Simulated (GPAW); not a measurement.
# Polarising 2H-WTe2 monolayer with a field along the normal

The dipole of the cell at several fields, atoms fixed. What does the strongest field give, and what length does the slope stand for?

How it was computed: GPAW 26.7.0, plane waves (400 eV), PAW setups, PBE, 9×9 mesh, a dipole layer in the vacuum; geometry relaxed without an applied field with GPAW. The cell's area is 10.91 Å², and e/ε0 = 180.95 V Å.

Results, with one row withheld:

| field (V/Å) | dipole (e Å) |
| --- | --- |
| −0.2 | −0.0759 |
| −0.1 | −0.0379 |
| −0.05 | −0.0190 |
| 0.05 | 0.0190 |
| 0.1 | 0.0379 |
| 0.2 | 0.0759 |
| 0.3 | ? |

Q: What is the dipole at 0.3 V/Å?

A: A line through the 6 points has the slope α = 0.379 e Å per V/Å and the intercept p₀ = 0.0000 e Å (r.m.s. residual 3.1e−05). At 0.3 V/Å it gives p = 0.0000 + 0.379 × 0.3 = 0.1138 e Å; the run gives 0.1138 e Å, so the response stays linear to 0.0 % of the induced part. Dividing by ε0 and the area: α/(ε0 A) = 0.379 × 180.95 / 10.91 = 6.29 Å, against 3.62 Å between the outer nuclei. For a gapped layer this length is t(1 − 1/ε), so it fixes ε only once a thickness t is chosen.

**Limits.** This is the electronic response alone; ions that move would add to it in polar layers. No run was spin-polarised, so magnetic states weren't tested. Spin-orbit coupling is left out, which matters for the heavier atoms here.

Measured cost of this study's runs, whether or not they are used above (GPAW, PBE, Te2W, 3 atoms, k-mesh 9×9), all on 1 thread of Arm Neoverse V2, shared host:

| run | cutoff | runs | wall time |
| --- | --- | --- | --- |
| relaxation | 600 eV | 1 | 3.2 min |
| whole script | 400 eV | 8 | 19 to 79 s each |
